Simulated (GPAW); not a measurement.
**Ta/1 ML Cr on Ta(110), 2 substrate layers: which magnetic order is lowest**

Does Ta/1 ML Cr on Ta(110), 2 substrate layers prefer parallel or opposed moments, or none?

Main program and level: GPAW 26.7.0; LDA; plane waves with GPAW's PAW setups, scalar-relativistic.

This is a report of a sequence of runs, with most program output left out.

**1. Set-up**

The cell holds 4 atoms: 3 Ta and 1 Cr. Cell: a = 2.860 Å, b = 2.860 Å, c = 20.633 Å, α = 90.0°, β = 90.0°, γ = 109.5°. pseudomorphic film on the substrate's lattice, hard-sphere layer spacings, unrelaxed, 14 A of vacuum. Vacuum lies along c.

The settings of this session are not all sound (see the inputs), so it shows what such settings give, not the properties of the crystal.

**2. Run 1 (ferro +)**

Parallel moments need no larger cell; this start tests for a ferromagnetic state only.

Contents of order1.py:

```python
import json
import numpy as np
from ase import Atoms
from ase.parallel import paropen, parprint
from gpaw import GPAW

atoms = Atoms(['Ta', 'Ta', 'Cr', 'Ta'],
    cell=[[1.65128, -2.335263, 0.0],
         [1.65128, 2.335263, 0.0],
         [0.0, 0.0, 20.633005]],
    scaled_positions=[[0.0, 0.0, 0.339262],
         [0.5, 0.5, 0.452443],
         [0.0, 0.0, 0.55659],
         [0.5, 0.5, 0.660738]],
    pbc=True,
    magmoms=[0.0, 0.0, 2.5, 0.0])
atoms.calc = GPAW(mode={'name': 'pw', 'ecut': 550},
    xc='LDA',
    kpts={'size': (6, 6, 1), 'gamma': True},
    occupations={'name': 'methfessel-paxton', 'width': 0.1},
    convergence={'density': 1e-05, 'energy': 1e-05},
    maxiter=200,
    symmetry={'tolerance': 1e-4},
    txt='order1.txt')
e = atoms.get_potential_energy(force_consistent=True)
res = {'free_energy': e, 'energy_sigma0': atoms.get_potential_energy(), 'fermi_energy': atoms.calc.get_fermi_level()}
res['moments'] = atoms.get_magnetic_moments().tolist()
res['total'] = atoms.get_magnetic_moment()
parprint('site moments (muB):', np.round(res['moments'], 3))
parprint(f"total moment: {res['total']:.3f} muB")
parprint(f'free energy: {e:.6f} eV')
atoms.calc.write('order1.gpw')
n = atoms.calc.get_pseudo_density()
up, down = (atoms.calc.get_pseudo_density(spin=i) for i in (0, 1))
np.savez('grids.npz', density=n, spin=up - down)
with paropen('results.json', 'w') as f:
    json.dump(res, f)
```

Run with:

```console
OMP_NUM_THREADS=1 mpirun -n 2 gpaw python order1.py > order1.log
```

Run time: 2.5 min. Hardware: 2 MPI ranks of Arm Neoverse N1, shared host; peak memory 0.53 GiB.

Spin moment in the augmentation sphere by atom:

| atom | spin moment in the augmentation sphere (μB) |
| --- | --- |
| Ta1 | 0.0002 |
| Ta2 | 0.0000 |
| Cr3 | 0.0000 |
| Ta4 | 0.0000 |

Read from the output:

```yaml
final_state: non-magnetic
```

After 33 cycles the seed has died away: no moment is left.

**3. Run 2 (antiferro q=(1/2,1/2,0) +-)**

Reversing part of the moments tests the sign of the couplings between them.

The cell is doubled to 8 atoms to hold this order. Its mesh is chosen so that both cells sample the same points.

order2.py is the script of step 2 with these lines changed:

```diff
@@ -6,15 +6,19 @@
 
-atoms = Atoms(['Ta', 'Ta', 'Cr', 'Ta'],
-    cell=[[1.65128, -2.335263, 0.0],
-         [1.65128, 2.335263, 0.0],
+atoms = Atoms(['Ta', 'Ta', 'Ta', 'Ta', 'Cr', 'Cr', 'Ta', 'Ta'],
+    cell=[[3.30256, -4.670526, 0.0],
+         [3.30256, 0.0, 0.0],
          [0.0, 0.0, 20.633005]],
     scaled_positions=[[0.0, 0.0, 0.339262],
+         [0.5, 0.0, 0.339262],
+         [0.0, 0.5, 0.452443],
          [0.5, 0.5, 0.452443],
          [0.0, 0.0, 0.55659],
+         [0.5, 0.0, 0.55659],
+         [0.0, 0.5, 0.660738],
          [0.5, 0.5, 0.660738]],
     pbc=True,
-    magmoms=[0.0, 0.0, 2.5, 0.0])
+    magmoms=[0.0, 0.0, 0.0, 0.0, 2.5, -2.5, 0.0, 0.0])
 atoms.calc = GPAW(mode={'name': 'pw', 'ecut': 550},
     xc='LDA',
-    kpts={'size': (6, 6, 1), 'gamma': True},
+    kpts={'size': (3, 6, 1), 'gamma': True},
     occupations={'name': 'methfessel-paxton', 'width': 0.1},
@@ -23,3 +27,3 @@
     symmetry={'tolerance': 1e-4},
-    txt='order1.txt')
+    txt='order2.txt')
 e = atoms.get_potential_energy(force_consistent=True)
@@ -31,3 +35,3 @@
 parprint(f'free energy: {e:.6f} eV')
-atoms.calc.write('order1.gpw')
+atoms.calc.write('order2.gpw')
 n = atoms.calc.get_pseudo_density()
```

Run with:

```console
OMP_NUM_THREADS=1 mpirun -n 2 gpaw python order2.py > order2.log
```

Wall time 15 min (2 MPI ranks); peak memory 0.87 GiB.

The run was cut off at its time limit.

It was cut off while still iterating. More time helps where the residual falls; where it has stalled, the mixing must change.

**4. Order 3, typed as antiferro q=(0,1/2,0) +-**

An opposed order shows whether the pairs that it reverses prefer unlike signs.

The cell is doubled to 8 atoms to hold this order. Its mesh is chosen so that both cells sample the same points.

Contents of order3.py:

```python
import json
import numpy as np
from ase import Atoms
from ase.parallel import paropen, parprint
from gpaw import GPAW

atoms = Atoms(['Ta', 'Ta', 'Ta', 'Ta', 'Cr', 'Cr', 'Ta', 'Ta'],
    cell=[[1.65128, -2.335263, 0.0],
         [3.30256, 4.670526, 0.0],
         [0.0, 0.0, 20.633005]],
    scaled_positions=[[0.0, 0.0, 0.339262],
         [0.0, 0.5, 0.339262],
         [0.5, 0.25, 0.452443],
         [0.5, 0.75, 0.452443],
         [0.0, 0.0, 0.55659],
         [0.0, 0.5, 0.55659],
         [0.5, 0.25, 0.660738],
         [0.5, 0.75, 0.660738]],
    pbc=True,
    magmoms=[0.0, 0.0, 0.0, 0.0, 2.5, -2.5, 0.0, 0.0])
atoms.calc = GPAW(mode={'name': 'pw', 'ecut': 550},
    xc='LDA',
    kpts={'size': (6, 3, 1), 'gamma': True},
    occupations={'name': 'methfessel-paxton', 'width': 0.1},
    convergence={'density': 1e-05, 'energy': 1e-05},
    maxiter=200,
    symmetry={'tolerance': 1e-4},
    txt='order3.txt')
e = atoms.get_potential_energy(force_consistent=True)
res = {'free_energy': e, 'energy_sigma0': atoms.get_potential_energy(), 'fermi_energy': atoms.calc.get_fermi_level()}
res['moments'] = atoms.get_magnetic_moments().tolist()
res['total'] = atoms.get_magnetic_moment()
parprint('site moments (muB):', np.round(res['moments'], 3))
parprint(f"total moment: {res['total']:.3f} muB")
parprint(f'free energy: {e:.6f} eV')
atoms.calc.write('order3.gpw')
with paropen('results.json', 'w') as f:
    json.dump(res, f)
```

Run with:

```console
OMP_NUM_THREADS=1 mpirun -n 2 gpaw python order3.py > order3.log
```

The job ended after 9.9 min (2 MPI ranks; peak memory 0.84 GiB; 20 min of CPU time).

Spin moment in the augmentation sphere by atom:

| atom | spin moment in the augmentation sphere (μB) |
| --- | --- |
| Ta1 | 0.0000 |
| Ta2 | 0.0000 |
| Ta3 | 0.0000 |
| Ta4 | 0.0000 |
| Cr5 | 0.0002 |
| Cr6 | -0.0002 |
| Ta7 | 0.0000 |
| Ta8 | 0.0000 |

This step gave:

- final state: non-magnetic

It ends in the same state without moments as the first start; the 1.2e-6 meV between them is numerical noise.

**5. Order 4, typed as no spin polarisation**

A run without seeds gives the energy of the state without moments.

Contents of nospin.py:

```python
import json
import numpy as np
from ase import Atoms
from ase.parallel import paropen, parprint
from gpaw import GPAW

atoms = Atoms(['Ta', 'Ta', 'Cr', 'Ta'],
    cell=[[1.65128, -2.335263, 0.0],
         [1.65128, 2.335263, 0.0],
         [0.0, 0.0, 20.633005]],
    scaled_positions=[[0.0, 0.0, 0.339262],
         [0.5, 0.5, 0.452443],
         [0.0, 0.0, 0.55659],
         [0.5, 0.5, 0.660738]],
    pbc=True)
atoms.calc = GPAW(mode={'name': 'pw', 'ecut': 550},
    xc='LDA',
    kpts={'size': (6, 6, 1), 'gamma': True},
    occupations={'name': 'methfessel-paxton', 'width': 0.1},
    convergence={'density': 1e-05, 'energy': 1e-05},
    maxiter=200,
    symmetry={'tolerance': 1e-4},
    txt='nospin.txt')
e = atoms.get_potential_energy(force_consistent=True)
res = {'free_energy': e, 'energy_sigma0': atoms.get_potential_energy(), 'fermi_energy': atoms.calc.get_fermi_level()}
parprint(f'free energy: {e:.6f} eV')
atoms.calc.write('nospin.gpw')
with paropen('results.json', 'w') as f:
    json.dump(res, f)
```

Run with:

```console
OMP_NUM_THREADS=1 mpirun -n 2 gpaw python nospin.py > nospin.log
```

Wall time 62 s (2 MPI ranks); peak memory 0.46 GiB.

This step gave:

| Property | Result |
| --- | --- |
| final state | non-magnetic (no spin polarisation) |

It ends in the same state without moments as the first start; the 9.3e-6 meV between them is numerical noise.

**6. An attempt with other settings**

An input with a fault is tried, to see how the program answers.

Contents of run.py:

```python
import json
import numpy as np
from ase import Atoms
from ase.parallel import paropen, parprint
from gpaw import GPAW

atoms = Atoms(['Ta', 'Ta', 'Cr', 'Ta'],
    cell=[[1.65128, -2.335263, 0.0],
         [1.65128, 2.335263, 0.0],
         [0.0, 0.0, 20.633005]],
    scaled_positions=[[0.0, 0.0, 0.339262],
         [0.5, 0.5, 0.452443],
         [0.0, 0.0, 0.55659],
         [0.5, 0.5, 0.660738]],
    pbc=True,
    magmoms=[0.0, 0.0, 2.5, 0.0])
atoms.calc = GPAW(mode={'name': 'pw', 'ecut': 550},
    xc='LDA',
    kpts={'size': (6, 6, 1), 'gamma': True},
    occupations={'name': 'methfessel-paxton', 'width': 0.1},
    convergence={'density': 1e-05, 'energy': 1e-05},
    maxiter=100,
    mixer={'name': 'pulay', 'beta': 1.0, 'nmaxold': 1, 'weight': 1},
    symmetry={'tolerance': 1e-4},
    txt='run.txt')
e = atoms.get_potential_energy(force_consistent=True)
res = {'free_energy': e, 'energy_sigma0': atoms.get_potential_energy(), 'fermi_energy': atoms.calc.get_fermi_level()}
res['moments'] = atoms.get_magnetic_moments().tolist()
res['total'] = atoms.get_magnetic_moment()
parprint('site moments (muB):', np.round(res['moments'], 3))
parprint(f"total moment: {res['total']:.3f} muB")
parprint(f'free energy: {e:.6f} eV')
atoms.calc.write('run.gpw')
with paropen('results.json', 'w') as f:
    json.dump(res, f)
```

Run with:

```console
OMP_NUM_THREADS=1 mpirun -n 2 gpaw python run.py > run.log
```

It took 4 min on 2 MPI ranks; peak memory 0.48 GiB.

The run was cut off at its time limit.

The fault put into the input: mixing far too strong.

Taking so much of each cycle's output makes the cycles overshoot; a small step or a mixer with history is the cure.

**7. The states side by side**

These are free energies at a smearing of 0.1 eV, so its entropy term is in the differences. They are divided by the number of seeded atoms, so that cells of unlike size compare. Wavevectors q in the names are fractions of the reciprocal vectors of the first run's cell.

Orders:

| start | final state | typed order kept | energy over the lowest (meV a seeded atom) | largest site moment (μB) | net moment (μB a primitive cell) | mesh matched | CPU time (s) |
| --- | --- | --- | --- | --- | --- | --- | --- |
| ferro + | non-magnetic | no | 0 | 2.15e-4 | 5.28e-4 | yes | 296.6 |
| antiferro q=(0,1/2,0) +- | non-magnetic | no | 0 | 1.79e-4 | 0 | yes | 1193 |
| no spin polarisation | non-magnetic | - | 0 | 0 | 0 | yes | 123.2 |

**8. Summary of results**

| Property | Result |
| --- | --- |
| lowest state found | non-magnetic (typed ferro +) |
| largest site moment | 2.1e-4 μB |

In words: The lowest state carries no moment above 0.15 μB, and no start kept one. 1 start gave no converged result and is missing from the ranking; where cut off, the energy had nearly settled, -0.3 meV a seeded atom from the lowest, so the ranking at the top is open. Only 4 starts are shown; other collinear patterns, canted and longer-period orders are not. The smearing is not Fermi–Dirac, so its width is no temperature.

[Logs and program files are shortened in this print: banners, set-up blocks, solver, clock and traceback lines can be left out without a mark of their own.]

[Logs are printed without paths, hosts, clocks, repeated set-up lines and the standing remarks that a program may print on its own settings, such as how far it seeks lower states.]

[Hosts, paths, dates, database ids (printed as entryN), source tags and the programs' standing remarks are cut or masked in the printed files.]

[Where a cell is said to come from a database of computed structures, the database is the Materials Project.]
